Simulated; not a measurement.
Computed results, one entry a study.

### Simulated STM of Ag(110)-(1x2)-P, shortbridge site

The cell holds 11 atoms: 10 Ag and 1 P. Cell: a = 8.180 Å, b = 2.892 Å, c = 24.909 Å, α = 90.0°, β = 90.0°, γ = 90.0°. Vacuum lies along c.

| Quantity | Value |
| --- | --- |
| method | plane-wave DFT, PBE, built-in PAW; Tersoff-Hamann images (and 3 further levels or steps) |
| program | unnamed code |
| settings of one run | cutoff 420 eV, 8×20×1 k-mesh, Fermi-Dirac occupations, smearing width 0.05 eV, surface Ag(110)-(1x2)-P, shortbridge site, biases (-0.1, -0.5, -1, 0.1, 0.5, 1) V, heights (3.5) Å, PAW set soft 2 |
| cost | 6 runs, 14 min in all on 4 threads of Intel Xeon Platinum 8375C at 2.90GHz (Ice Lake), shared host (the runs of this entry) |
| notes | The program’s warnings: xc potential rough in thin density. Windows of 0.1 eV or less hold few states of the mesh, so their images are sensitive to sampling. The in-plane cell was held at the value typed in, not relaxed. Spin-orbit coupling is left out, which matters for the bands of elements this heavy. |
| work function | 5.22 eV |
| filled states, sample bias -0.1 V, setpoint the mean density at 3.5 Å | corrugation 2.2 Å, highest over P |
| filled states, sample bias -0.5 V, setpoint the mean density at 3.5 Å | corrugation 1.9 Å, highest over P |
| filled states, sample bias -1 V, setpoint the mean density at 3.5 Å | corrugation 1.8 Å, highest over P |
| empty states, sample bias +0.1 V, setpoint the mean density at 3.5 Å | corrugation 2.3 Å, highest over P |
| empty states, sample bias +0.5 V, setpoint the mean density at 3.5 Å | corrugation 2.0 Å, highest over P |
| empty states, sample bias +1 V, setpoint the mean density at 3.5 Å | corrugation 1.6 Å, highest over P |

The bright spots lie over P in the filled states and over P in the empty states, with corrugations from 1.6 to 2.3 Å. Between 3 and 5 Å the density falls as exp(−2κz) with κ from 1.28 to 1.32 Å⁻¹, so the current drops by a factor of 13 to 14 per ångström.

[Hosts, paths, dates, database ids (printed as entryN), source tags and the programs' standing remarks are cut or masked in the printed files.]
